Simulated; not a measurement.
# The (110) face of bcc Ta (7-atom slab): surface electronic structure

Aim: the bands that angle-resolved photoemission would see on the (110) face of bcc Ta (7-atom slab), and the vacuum level. Spin–orbit coupling is left out of the bands unless a step names it.

Method: DFT, PBEsol, plane-wave PAW, scalar-relativistic; PAW set soft_1.

### Step 1. The structure

The cell holds 7 atoms: 7 Ta. Its edges and angles: a = 3.303 Å, b = 2.860 Å, c = 28.013 Å, α = 90.0°, β = 90.0°, γ = 54.7°. It derives from Ta. How the cell was made: stoichiometric; both faces alike; layers: 7. Regions: L1, 1 atom (1 Ta); L2, 1 atom (1 Ta); L3, 1 atom (1 Ta); mid, 1 atom (1 Ta); rest, 3 atoms (3 Ta). Vacuum lies along c.

### Step 2. Relaxation

Levels and vacuum steps follow bond lengths, so the atoms are relaxed first. 3 atoms are held to stand for the bulk.

input.yaml reads:

```yaml
crystal:
  lattice:
    - [3.303, 0.0, 0.0]
    - [1.6515, 2.3355736983, 0.0]
    - [0.0, 0.0, 28.0134421896]
  atoms:
    - { symbol: Ta, position: [0.0, 0.0, 0.750119962] }
    - { symbol: Ta, position: [0.5, 0.0, 0.666746641] }
    - { symbol: Ta, position: [0.0, 0.0, 0.583373321] }
    - { symbol: Ta, position: [0.5, 0.0, 0.5] }
    - { symbol: Ta, position: [0.0, 0.0, 0.416626679] }
    - { symbol: Ta, position: [0.5, 0.0, 0.333253359] }
    - { symbol: Ta, position: [0.0, 0.0, 0.249880038] }
kpoints:
  mp_grid: { grid: [12, 12, 1] }
scf:
  occupations: { method: fermi_dirac, width: 0.05 }
  n_extra_bands: 8
hamiltonian:
  xc: pbesol
  pseudopotentials: { kind: paw, paw: { folder: soft_1 }, xc_functional: pbe }
output:
  forces: true
  write_potential: true
  volumetric_format: []
relax:
  f_tol: 0.03
  max_steps: 45
  constraints: [{ sites: [2, 3, 4] }]
```

Command:

```
> dft run input.yaml --threads 4 --pin off --max-ram 11264MiB --backend cpu --events-out ev --progress --plain --runs-dir out
```

Numbers of over 12 decimals in the logs are rounded to 6 here.

The log of the run:

```text
scf.n_extra_bands = 8 over 46 filled bands (N_el = 91.0): the run solves 54 bands
Engine: dft, x86_64-unknown-linux-gnu
Pseudopotentials: kind: paw
Pseudopotential: Ta, paw, valence charge 13, recommended cutoff 420 eV (normal), soft_1/Ta.paw
Functional definition: PBEsol
  exchange = pbesol_x
  correlation = pbesol_c
Crystal: 7 atoms, lattice volume = 216.107 Å³
Basis set: ecut = 420 eV, 4219 PW (Γ), exchange–correlation on 48×40×384 points (8 copies of the dense FFT grid, shifted against one another)
Bands: 54, of which v1, the nominal top of the filled ones, is band 46 counted from 1 (45 counted from 0)
Symmetry: 8 space group operations
Space group: Cmmm (ITA 65), of the structure as read, at distance tolerance 6.0e-5 Å
k-points: 43 of 144
Non-local potential: Ta, projectors of the file, l = 0: 3, l = 1: 2, l = 2: 2, l = 3: 1
PAW form: soft (Blöchl's): semilocal exchange-correlation on the pseudo side does not see the compensation charge
PAW frozen core: Ta, regenerated for the run's functional, and the local potential with it (the file was generated under x = pbe(κ = 0.804, μ = 0.219515), c = pbe(β = 0.066725))
PAW one-centre angular grid: Ta, 590 points (default); XC on 64 Gauss nodes
Initial density: superposition of atomic densities (neutral atoms: chi_scale 0, normalization atom)
Initial wavefunctions: pseudopotential atomic-orbital guess
Functional: x = pbesol(κ = 0.804, μ = 0.123457), c = pbesol(β = 0.046)
SCF iter   1: F=—  HF=-68653.519815 eV  |F-HF|=—  |Δ(HF+E_count)|=         —  Δρ=4.97e-2  dr2=1.47e2  ethr=3.10e-3  ⟨swp⟩=9.3  Hψ=10922  notcnv=0  defer=2
preconditioner: auto → LDOS  [metal: Δε(μ)=0.009 eV  Ē_g=4.269 eV  σ=0.050 eV  W_gap=0.05  n_scr=32 (ndim 8)  ℏωp=14.9 eV  f_vac=0.355  D(μ)=5.74/eV (n_scr^D=18)  β→1.0]
SCF iter   2: F=—  HF=-68653.678140 eV  |F-HF|=—  |Δ(HF+E_count)|=   1.58e-1  Δρ=4.47e-2  dr2=1.58e2  ethr=3.10e-3  ⟨swp⟩=8.6  Hψ=9406  notcnv=0  defer=64
SCF iter   3: F=—  HF=-68649.268923 eV  |F-HF|=—  |Δ(HF+E_count)|=    4.41e0  Δρ=8.03e-3  dr2=3.77e-1  ethr=3.10e-3  ⟨swp⟩=6.0  Hψ=6460  notcnv=0  defer=19
SCF iter   4: F=—  HF=-68649.246224 eV  |F-HF|=—  |Δ(HF+E_count)|=   2.27e-2  Δρ=2.17e-3  dr2=3.60e-2  ethr=4.14e-4  ⟨swp⟩=3.3  Hψ=3725  notcnv=0  defer=34
SCF iter   5: F=—  HF=-68649.244437 eV  |F-HF|=—  |Δ(HF+E_count)|=   1.79e-3  Δρ=5.40e-4  dr2=1.28e-3  ethr=3.95e-5  ⟨swp⟩=2.1  Hψ=3218  notcnv=0  defer=34
SCF iter   6: F=—  HF=-68649.244660 eV  |F-HF|=—  |Δ(HF+E_count)|=   2.24e-4  Δρ=2.08e-4  dr2=3.36e-4  ethr=1.41e-6  ⟨swp⟩=3.1  Hψ=4399  notcnv=0  defer=33
SCF iter   7: F=-68649.244649 eV  HF=-68649.244650 eV  |F-HF|=1.67e-6  |Δ(HF+E_count)|=   1.01e-5  Δρ=4.55e-5  dr2=1.14e-5  ethr=2.47e-8  ⟨swp⟩=12.5  Hψ=23543  notcnv=0
SCF 1 converged in 7 iterations: F = -68649.244649 eV  dr2 = 1.14e-5
  greatest PAW one-centre occupation: 0.999 electrons in one spin orbital (limit 2), on the Ta atom at site 5 (counted from 0), in its partial waves of l = 0
relax step   1: F+E_penalty+E_count = -68649.24464858 eV  Δ(F+E_penalty+E_count) = +0.000e0 eV  max|allowed force component| = 6.803e-1 eV/Å  Δτ_max = 0.0000 Å  (7 SCF iters, dr2 threshold 2.25e-5 eV, accepted)
Initial density: handed on by an earlier stage of this run
Initial wavefunctions: those handed on with the density
iter 1 solved again at ethr=2.86e-3 eV; its pass at ethr=3.10e-3 eV (dr2=2.60e0 eV) is discarded
SCF iter   1: F=—  HF=-68649.524493 eV  |F-HF|=—  |Δ(HF+E_count)|=         —  Δρ=1.39e-2  dr2=2.33e0  ethr=2.86e-3  ⟨swp⟩=1.0  Hψ=8564  notcnv=0  defer=19
preconditioner: auto → LDOS  [metal: Δε(μ)=0.012 eV  Ē_g=3.902 eV  σ=0.050 eV  W_gap=0.06  n_scr=32 (ndim 8)  ℏωp=14.9 eV  f_vac=0.374  D(μ)=9.16/eV (n_scr^D=86)  β→1.0]
SCF iter   2: F=—  HF=-68649.391536 eV  |F-HF|=—  |Δ(HF+E_count)|=   1.33e-1  Δρ=8.09e-3  dr2=5.92e-1  ethr=2.56e-3  ⟨swp⟩=3.2  Hψ=3513  notcnv=0  defer=21
SCF iter   3: F=—  HF=-68649.315846 eV  |F-HF|=—  |Δ(HF+E_count)|=   7.57e-2  Δρ=2.45e-3  dr2=5.97e-2  ethr=6.51e-4  ⟨swp⟩=3.4  Hψ=4741  notcnv=0  defer=32
SCF iter   4: F=—  HF=-68649.307185 eV  |F-HF|=—  |Δ(HF+E_count)|=   8.66e-3  Δρ=5.12e-4  dr2=1.52e-3  ethr=6.56e-5  ⟨swp⟩=2.7  Hψ=4114  notcnv=0  defer=32
SCF iter   5: F=—  HF=-68649.307303 eV  |F-HF|=—  |Δ(HF+E_count)|=   1.19e-4  Δρ=1.73e-4  dr2=1.06e-4  ethr=1.67e-6  ⟨swp⟩=2.0  Hψ=3003  notcnv=0  defer=32
SCF iter   6: F=-68649.307331 eV  HF=-68649.307338 eV  |F-HF|=6.58e-6  |Δ(HF+E_count)|=   3.46e-5  Δρ=4.23e-5  dr2=1.23e-5  ethr=3.18e-8  ⟨swp⟩=12.2  Hψ=23190  notcnv=0
SCF 2 converged in 6 iterations: F = -68649.307331 eV  dr2 = 1.23e-5
relax step   2: F+E_penalty+E_count = -68649.30733129 eV  Δ(F+E_penalty+E_count) = -6.268e-2 eV  max|allowed force component| = 6.691e-1 eV/Å  Δτ_max = 0.1947 Å  (6 SCF iters, dr2 threshold 2.89e-5 eV, accepted)
SCF iter   1: F=—  HF=-68649.395216 eV  |F-HF|=—  |Δ(HF+E_count)|=         —  Δρ=5.96e-3  dr2=1.29e0  ethr=2.87e-3  ⟨swp⟩=3.5  Hψ=4159  notcnv=0  defer=35
preconditioner: auto → LDOS  [metal: Δε(μ)=0.017 eV  Ē_g=3.848 eV  σ=0.050 eV  W_gap=0.08  n_scr=32 (ndim 8)  ℏωp=14.9 eV  f_vac=0.370  D(μ)=9.33/eV (n_scr^D=90)  β→1.0]
SCF iter   2: F=—  HF=-68649.362415 eV  |F-HF|=—  |Δ(HF+E_count)|=   3.28e-2  Δρ=2.99e-3  dr2=6.77e-2  ethr=1.42e-3  ⟨swp⟩=2.1  Hψ=3019  notcnv=0  defer=35
SCF iter   3: F=—  HF=-68649.354532 eV  |F-HF|=—  |Δ(HF+E_count)|=   7.88e-3  Δρ=1.49e-3  dr2=1.88e-2  ethr=7.44e-5  ⟨swp⟩=2.9  Hψ=4568  notcnv=0  defer=35
SCF iter   4: F=—  HF=-68649.350751 eV  |F-HF|=—  |Δ(HF+E_count)|=   3.78e-3  Δρ=2.19e-4  dr2=9.15e-5  ethr=2.06e-5  ⟨swp⟩=2.6  Hψ=4433  notcnv=0  defer=35
SCF iter   5: F=—  HF=-68649.350750 eV  |F-HF|=—  |Δ(HF+E_count)|=   8.28e-7  Δρ=5.34e-5  dr2=2.96e-5  ethr=3.07e-8  ⟨swp⟩=14.1  Hψ=25368  notcnv=0
SCF iter   6: F=-68649.350748 eV  HF=-68649.350749 eV  |F-HF|=1.13e-6  |Δ(HF+E_count)|=   1.29e-6  Δρ=1.59e-5  dr2=1.73e-6  ethr=3.07e-8  ⟨swp⟩=12.7  Hψ=20725  notcnv=0
SCF 3 converged in 6 iterations: F = -68649.350748 eV  dr2 = 1.73e-6
  Residual-converged pass: ⟨swp⟩=1.0  Hψ=2494  notcnv=0  max |occ|·‖R‖ = 7.1e-9 eV (tolerance 1.0e-8 eV)  dr2=1.73e-6  dr2_onsite=1.22e-8  max |Δocc| = 2.7e-10
relax step   3: F+E_penalty+E_count = -68649.35074775 eV  Δ(F+E_penalty+E_count) = -4.342e-2 eV  max|allowed force component| = 6.531e-2 eV/Å  Δτ_max = 0.0644 Å  (6 SCF iters, dr2 threshold 2.80e-5 eV, accepted)
iter 1 solved again at ethr=7.01e-4 eV; its pass at ethr=3.10e-3 eV (dr2=6.38e-1 eV) is discarded
SCF iter   1: F=—  HF=-68649.366689 eV  |F-HF|=—  |Δ(HF+E_count)|=         —  Δρ=4.17e-3  dr2=6.84e-1  ethr=7.01e-4  ⟨swp⟩=1.2  Hψ=6582  notcnv=0  defer=37
eigensolver tolerance schedule calibrated: the retry pair's looser diagonalisation under-reported the residual by θ = 0.07 (0.10/decade); ethr = c·dr2/N_el runs at the constant in force after the calibration composes with the one it found (an armed cap, an earlier calibration), c = 9.1e-2
preconditioner: auto → LDOS  [metal: Δε(μ)=0.008 eV  Ē_g=3.804 eV  σ=0.050 eV  W_gap=0.04  n_scr=32 (ndim 8)  ℏωp=14.9 eV  f_vac=0.370  D(μ)=9.95/eV (n_scr^D=102)  β→1.0]
SCF iter   2: F=—  HF=-68649.351418 eV  |F-HF|=—  |Δ(HF+E_count)|=   1.53e-2  Δρ=9.80e-4  dr2=5.78e-3  ethr=6.85e-4  ⟨swp⟩=1.3  Hψ=2304  notcnv=0  defer=37
SCF iter   3: F=—  HF=-68649.350965 eV  |F-HF|=—  |Δ(HF+E_count)|=   4.53e-4  Δρ=4.56e-4  dr2=1.73e-3  ethr=5.79e-6  ⟨swp⟩=3.0  Hψ=4712  notcnv=0  defer=37
SCF iter   4: F=—  HF=-68649.350740 eV  |F-HF|=—  |Δ(HF+E_count)|=   2.25e-4  Δρ=1.05e-4  dr2=5.43e-5  ethr=1.73e-6  ⟨swp⟩=2.1  Hψ=3636  notcnv=0  defer=37
SCF iter   5: F=—  HF=-68649.350746 eV  |F-HF|=—  |Δ(HF+E_count)|=   5.51e-6  Δρ=3.06e-5  dr2=6.47e-6  ethr=5.44e-8  ⟨swp⟩=2.7  Hψ=4279  notcnv=0  defer=37
SCF iter   6: F=—  HF=-68649.350745 eV  |F-HF|=—  |Δ(HF+E_count)|=   2.54e-7  Δρ=8.30e-6  dr2=6.64e-7  ethr=6.48e-9  ⟨swp⟩=2.1  Hψ=3804  notcnv=0  defer=37
SCF iter   7: F=-68649.350745 eV  HF=-68649.350745 eV  |F-HF|=3.86e-8  |Δ(HF+E_count)|=   2.30e-9  Δρ=3.79e-6  dr2=9.68e-8  ethr=1.00e-10  ⟨swp⟩=12.0  Hψ=19100  notcnv=0
SCF 4 converged in 7 iterations: F = -68649.350745 eV  dr2 = 9.68e-8
relax step   4: F+E_penalty+E_count = -68649.35074531 eV  Δ(F+E_penalty+E_count) = +2.440e-6 eV  max|allowed force component| = 4.914e-2 eV/Å  Δτ_max = 0.0417 Å  (7 SCF iters, rejected (line search))
iter 1 solved again at ethr=7.50e-4 eV; its pass at ethr=3.10e-3 eV (dr2=6.82e-1 eV) is discarded
SCF iter   1: F=—  HF=-68649.366468 eV  |F-HF|=—  |Δ(HF+E_count)|=         —  Δρ=4.11e-3  dr2=6.41e-1  ethr=7.50e-4  ⟨swp⟩=1.2  Hψ=6527  notcnv=0  defer=35
preconditioner: auto → LDOS  [metal: Δε(μ)=0.016 eV  Ē_g=3.856 eV  σ=0.050 eV  W_gap=0.08  n_scr=32 (ndim 8)  ℏωp=14.9 eV  f_vac=0.370  D(μ)=9.28/eV (n_scr^D=90)  β→1.0]
SCF iter   2: F=—  HF=-68649.351409 eV  |F-HF|=—  |Δ(HF+E_count)|=   1.51e-2  Δρ=9.49e-4  dr2=3.83e-3  ethr=7.05e-4  ⟨swp⟩=1.2  Hψ=2302  notcnv=0  defer=35
SCF iter   3: F=—  HF=-68649.350975 eV  |F-HF|=—  |Δ(HF+E_count)|=   4.34e-4  Δρ=4.30e-4  dr2=1.54e-3  ethr=4.21e-6  ⟨swp⟩=3.3  Hψ=4879  notcnv=0  defer=35
SCF iter   4: F=—  HF=-68649.350777 eV  |F-HF|=—  |Δ(HF+E_count)|=   1.98e-4  Δρ=1.00e-4  dr2=4.55e-5  ethr=1.69e-6  ⟨swp⟩=2.0  Hψ=3612  notcnv=0  defer=35
SCF iter   5: F=—  HF=-68649.350749 eV  |F-HF|=—  |Δ(HF+E_count)|=   2.79e-5  Δρ=2.74e-5  dr2=5.72e-6  ethr=5.00e-8  ⟨swp⟩=2.7  Hψ=4280  notcnv=0  defer=35
SCF iter   6: F=—  HF=-68649.350749 eV  |F-HF|=—  |Δ(HF+E_count)|=   6.28e-8  Δρ=7.01e-6  dr2=5.72e-7  ethr=6.29e-9  ⟨swp⟩=2.1  Hψ=3347  notcnv=0  defer=35
SCF iter   7: F=-68649.350749 eV  HF=-68649.350749 eV  |F-HF|=4.10e-8  |Δ(HF+E_count)|=   2.52e-8  Δρ=3.62e-6  dr2=8.33e-8  ethr=1.10e-10  ⟨swp⟩=12.0  Hψ=19073  notcnv=0
SCF 5 converged in 7 iterations: F = -68649.350749 eV  dr2 = 8.33e-8
relax step   5: F+E_penalty+E_count = -68649.35074876 eV  Δ(F+E_penalty+E_count) = -1.006e-6 eV  max|allowed force component| = 6.628e-2 eV/Å  Δτ_max = 0.0000 Å  (7 SCF iters, accepted)
iter 1 solved again at ethr=7.05e-4 eV; its pass at ethr=3.10e-3 eV (dr2=6.42e-1 eV) is discarded
SCF iter   1: F=—  HF=-68649.366805 eV  |F-HF|=—  |Δ(HF+E_count)|=         —  Δρ=4.19e-3  dr2=6.88e-1  ethr=7.05e-4  ⟨swp⟩=1.2  Hψ=6552  notcnv=0  defer=37
eigensolver tolerance schedule calibrated: the retry pair's looser diagonalisation under-reported the residual by θ = 0.07 (0.10/decade); ethr = c·dr2/N_el runs at the constant in force after the calibration composes with the one it found (an armed cap, an earlier calibration), c = 9.2e-2
SCF iter   2: F=—  HF=-68649.351414 eV  |F-HF|=—  |Δ(HF+E_count)|=   1.54e-2  Δρ=9.84e-4  dr2=5.81e-3  ethr=6.97e-4  ⟨swp⟩=1.1  Hψ=2297  notcnv=0  defer=37
SCF iter   3: F=—  HF=-68649.350952 eV  |F-HF|=—  |Δ(HF+E_count)|=   4.62e-4  Δρ=4.56e-4  dr2=1.72e-3  ethr=5.89e-6  ⟨swp⟩=2.9  Hψ=4598  notcnv=0  defer=37
SCF iter   4: F=—  HF=-68649.350731 eV  |F-HF|=—  |Δ(HF+E_count)|=   2.21e-4  Δρ=1.06e-4  dr2=5.31e-5  ethr=1.74e-6  ⟨swp⟩=2.0  Hψ=3623  notcnv=0  defer=37
SCF iter   5: F=—  HF=-68649.350728 eV  |F-HF|=—  |Δ(HF+E_count)|=   2.98e-6  Δρ=3.06e-5  dr2=6.54e-6  ethr=5.38e-8  ⟨swp⟩=2.8  Hψ=4283  notcnv=0  defer=37
SCF iter   6: F=—  HF=-68649.350728 eV  |F-HF|=—  |Δ(HF+E_count)|=   2.96e-7  Δρ=7.87e-6  dr2=6.09e-7  ethr=6.63e-9  ⟨swp⟩=2.1  Hψ=3787  notcnv=0  defer=37
SCF iter   7: F=-68649.350728 eV  HF=-68649.350728 eV  |F-HF|=4.92e-8  |Δ(HF+E_count)|=   2.79e-8  Δρ=3.85e-6  dr2=9.94e-8  ethr=1.01e-10  ⟨swp⟩=12.0  Hψ=19078  notcnv=0
SCF 6 converged in 7 iterations: F = -68649.350728 eV  dr2 = 9.94e-8
relax step   6: F+E_penalty+E_count = -68649.35072760 eV  Δ(F+E_penalty+E_count) = +2.116e-5 eV  max|allowed force component| = 5.019e-2 eV/Å  Δτ_max = 0.0417 Å  (7 SCF iters, rejected (line search))
SCF iter   1: F=—  HF=-68649.356598 eV  |F-HF|=—  |Δ(HF+E_count)|=         —  Δρ=2.18e-3  dr2=1.83e-1  ethr=2.12e-3  ⟨swp⟩=2.1  Hψ=3306  notcnv=0  defer=35
preconditioner: auto → LDOS  [metal: Δε(μ)=0.008 eV  Ē_g=3.838 eV  σ=0.050 eV  W_gap=0.04  n_scr=32 (ndim 8)  ℏωp=14.9 eV  f_vac=0.370  D(μ)=9.45/eV (n_scr^D=98)  β→1.0]
SCF iter   2: F=—  HF=-68649.352753 eV  |F-HF|=—  |Δ(HF+E_count)|=   3.84e-3  Δρ=5.12e-4  dr2=1.11e-3  ethr=2.01e-4  ⟨swp⟩=1.4  Hψ=2741  notcnv=0  defer=35
SCF iter   3: F=—  HF=-68649.352616 eV  |F-HF|=—  |Δ(HF+E_count)|=   1.37e-4  Δρ=2.56e-4  dr2=6.35e-4  ethr=1.21e-6  ⟨swp⟩=3.0  Hψ=4393  notcnv=0  defer=35
SCF iter   4: F=—  HF=-68649.352539 eV  |F-HF|=—  |Δ(HF+E_count)|=   7.69e-5  Δρ=5.65e-5  dr2=1.81e-5  ethr=6.98e-7  ⟨swp⟩=2.3  Hψ=3730  notcnv=0  defer=35
SCF iter   5: F=—  HF=-68649.352535 eV  |F-HF|=—  |Δ(HF+E_count)|=   4.64e-6  Δρ=1.68e-5  dr2=1.68e-6  ethr=1.99e-8  ⟨swp⟩=2.8  Hψ=3953  notcnv=0  defer=35
SCF iter   6: F=—  HF=-68649.352535 eV  |F-HF|=—  |Δ(HF+E_count)|=   5.85e-8  Δρ=6.05e-6  dr2=3.02e-7  ethr=1.85e-9  ⟨swp⟩=2.2  Hψ=3988  notcnv=0  defer=35
SCF iter   7: F=-68649.352535 eV  HF=-68649.352535 eV  |F-HF|=5.27e-9  |Δ(HF+E_count)|=   1.88e-8  Δρ=2.06e-6  dr2=2.79e-8  ethr=1.10e-10  ⟨swp⟩=11.5  Hψ=18421  notcnv=0
SCF 7 converged in 7 iterations: F = -68649.352535 eV  dr2 = 2.79e-8
relax step   7: F+E_penalty+E_count = -68649.35253457 eV  Δ(F+E_penalty+E_count) = -1.786e-3 eV  max|allowed force component| = 2.093e-3 eV/Å  Δτ_max = 0.0193 Å  (7 SCF iters, accepted)
NSCF: frozen V_eff on 43 k-points
the band table was solved once a step of the walk had ended and its energy, with any forces and stress, was formed, with the checks that follow a solve (12115 applications of the Hamiltonian). They found nothing against the state; the energy, forces and stress were not computed again (output.eigenvalues in the input reference)
WARN: The output density's exchange-correlation potential varies sharply where the density is thin. Do not read a vacuum level from v_tot or v_xc, or from such a field of the output density. On a cell that repeats whose density bears no net charge and no dipole along the vacuum's axis use v_es (v_loc + v_h of the components); under efield.dipole_correction with no amplitude use v_es + v_field, which holds any externa [...]
SCF converged after 7 iterations
Free energy (F): -68649.352535 eV
Harris-Foulkes:  -68649.352535 eV  (|F-HF|=5.27e-9)
Internal energy: -68649.273567 eV  (E = F + TS)
E sigma→0 (E₀):  -68649.313051 eV
Entropy (-TS):   -0.078968 eV (-11.281 meV/atom)
Fermi energy:    8.822232 eV
--- Per-component energies (eV) ---
  E_band       = -1619.540497
  E_kinetic    = 2754.158613
  E_local      = -87665.128743  (includes V_loc(G=0)·N_el)
  E_nonlocal   = -60.556560
  E_hartree    = 42858.931913
  E_xc         = -2229.624667
  E_vxc        = -1631.617929  (∫ρ·V_xc dr)
  E_paw        = -57268.717896  (= ΣΔE_a)
  E_vpaw       = -734.290159  (= ΣTr[D̂ρ^β])
  E_aug_tail   = 0.000705  (compensation charges beyond the density's cutoff)
  E_ewald      = 32960.167079
  E_core_change = 1.495990  (= ΣΔE_core)
  E_smearing   = -0.078968  (= −TS)
  E_closure    = 0.000000  (closes the sum)
  Σ components = -68649.352535   (vs F -68649.352535, Δ=0.00e0)
--- Forces (eV/Å), atoms counted from 1 ---
  atom   1  Ta     0.00000000     0.00000000     0.00183164
  atom   2  Ta     0.00000000     0.00000000     0.00209324
  atom   3  Ta     0.00000000     0.00000000    -0.19881735
  atom   4  Ta     0.00000000     0.00000000     0.00000000
  atom   5  Ta     0.00000000     0.00000000     0.19881735
  atom   6  Ta     0.00000000     0.00000000    -0.00209324
  atom   7  Ta     0.00000000     0.00000000    -0.00183164
  max |Σ_I F_I| component: 8.46e-18 eV/Å
--- Band table (eV; the first three rows and the last of 43) ---
  k-point 0: bands = [... 42 lower, 9.0336, 9.0819, 9.1972, 9.4972, 9.5004, 9.5160, 9.5439, 9.8924, ... 4 higher]
  k-point 1: bands = [... 42 lower, 8.9502, 9.0342, 9.3113, 9.3917, 9.4074, 9.5157, 9.6154, 9.6637, ... 4 higher]
  k-point 2: bands = [... 42 lower, 8.7871, 8.8317, 9.1494, 9.1928, 9.2217, 9.3115, 9.5140, 9.8230, ... 4 higher]
  k-point 42: bands = [... 42 lower, 8.0126, 8.0188, 8.1453, 8.4079, 8.8754, 9.1239, 9.1586, 9.5627, ... 4 higher]
--- Relaxed structure (7 steps of the walk, 5 accepted, 0 SCFs on fresh bases) ---
  F+E_penalty+E_count = -68649.35253457 eV   max|allowed force component| = 2.093e-3 eV/Å
  atoms:
    - { symbol: Ta, position: [0, 0.0, 0.744218] }
    - { symbol: Ta, position: [0.5, 0.0, 0.665431] }
    - { symbol: Ta, position: [0.0, 0.0, 0.583373] }
    - { symbol: Ta, position: [0.5, 0.0, 0.500000] }
    - { symbol: Ta, position: [0.0, 0.0, 0.416627] }
    - { symbol: Ta, position: [0.5, 0.0, 0.334569] }
    - { symbol: Ta, position: [0, 0.0, 0.255782] }
```

Run time: 85 s. Hardware: 4 threads of Intel Xeon at 2.50GHz (Skylake/Cascade Lake), shared host; peak memory 0.83 GiB; 5.4 min of CPU time.

Step by step:

```
step  energy less that of the first step (eV)  largest force component (eV/Å)
   1                                   0.0000                          0.6803
   2                                  -0.0627                          0.6691
   3                                  -0.1061                          0.0653
   4                                  -0.1061                          0.0491
   5                                  -0.1061                          0.0663
   6                                  -0.1061                          0.0502
   7                                  -0.1079                          0.0021
```

Relaxation steps 4, 6 were tried and not accepted.

Forces are held to the 8 operations that the run works with; a distortion that breaks them can't arise in this run.

The atoms that moved most (Å):

```
atom     dx     dy      dz  length
 Ta1  0.000  0.000  -0.165   0.165
 Ta7  0.000  0.000   0.165   0.165
 Ta2  0.000  0.000  -0.037   0.037
 Ta6  0.000  0.000   0.037   0.037
```

This step gave:

```yaml
free_energy: -68649.3525 eV
energy_at_zero_smearing: -68649.3131 eV
smearing_term_ts: 0.07897 eV
fermi_energy: 8.822 eV
symmetry_operations: 8
work_function_upper_face: 4.829 eV
work_function_lower_face: 4.829 eV
```

The relaxation ends 15 meV an atom lower, with a largest force component of 0.0021 eV/Å on the free atoms.

(Continued in part 2 of 3.)

[Logs are printed without paths, hosts, clocks, repeated set-up lines and the standing remarks that a program may print on its own settings, such as how far it seeks lower states.]

[Hosts, paths, dates, database ids (printed as entryN), source tags and the programs' standing remarks are cut or masked in the printed files.]

[Maps of the electrostatic potential energy from the program leave out the sawtooth potential of an applied field or a dipole correction, so their vacuum need not be flat; work functions include it.]
